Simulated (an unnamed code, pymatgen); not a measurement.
# What cell gives these lines?

The list is the powder pattern of one crystalline phase, taken with neutrons of λ = 1.225 Å. Its formula is TeI6. Its calculated density is 5.16 g/cm³.

Calculated pattern (pymatgen): kinematic powder neutron diffraction, constant wavelength, bound coherent scattering lengths of natural elements, Lorentz factor 1/(sin² θ cos θ), nuclear scattering alone, no thermal factor. In this Laue class inequivalent planes fall at the same angle; a line is named by one strong member, which may differ between radiations. Listed are lines of intensity 1 or more between 1° and 35°.

2θ in degrees (relative intensity): 11.794 (6.2), 13.457 (7.3), 18.708 (2.4), 19.436 (8.3), 21.855 (2.5), 22.485 (100), 22.503 (13), 22.794 (2.8), 23.715 (1.1), 27.105 (2.2), 28.673 (1.6), 29.903 (35), 30.127 (2.9), 30.844 (2.1), 33.572 (2.3), 34.000 (40), 34.036 (2.1)

Find the lattice, the cell and the symmetry.

The lines index on hexagonal axes, where 1/d² = 4(h² + hk + k²)/(3a²) + l²/c². Least squares over the listed lines gives 4/(3a²) = 0.025317 and 1/c² = 0.002819 Å⁻².

```
2θ (°)  1/d² obs     hkl  1/d² calc
11.794   0.02814     101    0.02814
13.457   0.03659     012    0.03659
18.708   0.07042     104    0.07042
19.436   0.07595     110    0.07595
21.855   0.09579     015    0.09579
22.485   0.10132  2 -1 3    0.10132
22.503   0.10148     006    0.10148
22.794   0.10408     021    0.10409
23.715   0.11254     202    0.11254
27.105   0.14637     024    0.14637
28.673   0.16344     107    0.16344
29.903   0.17743     116    0.17743
30.127   0.18004  3 -1 1    0.18004
30.844   0.18850     122    0.18850
33.572   0.22232     214    0.22232
34.000   0.22785     300    0.22785
34.036   0.22832     009    0.22832
```

Cell: a = 7.2571 Å, c = 18.8351 Å; volume 859.1 Å³.

All indices obey -h+k+l=3n, so the lattice is rhombohedrally centred (R). The space group sets no further condition on zones or rows. Absences alone leave R3, R-3, R32, R3m and R-3m; intensities must choose among them.

Z = ρV/(1.6605 M) = 5.16 × 859.1/(1.6605 × 889.03) = 3.00, so Z = 3.

Structure used (TeI6, R-3 (no. 148)):

```csv
site,atom,x,y,z
18f,I,0.6582,0.9952,0.2449
3a,Te,0,0,0
```

The structure is made up (other elements in a known structure type) and was relaxed with DFT (r2SCAN) in that symmetry; it need not be stable.

What the underlying runs cost (TeI6), all on 4 threads of Arm Neoverse V2, shared host:

| program | run | level | atoms | k-mesh | cutoff | wall time |
| --- | --- | --- | --- | --- | --- | --- |
| pymatgen | neutron powder pattern | – | – | – | – | 1.3 s |
| unnamed code | cell relaxation | r2SCAN | 7 | 5×5×5 | 500 eV | 2.8 min |

[Logs are printed without paths, hosts, clocks, repeated set-up lines and the standing remarks that a program may print on its own settings, such as how far it seeks lower states.]

[A formula made up here can match a known compound.]
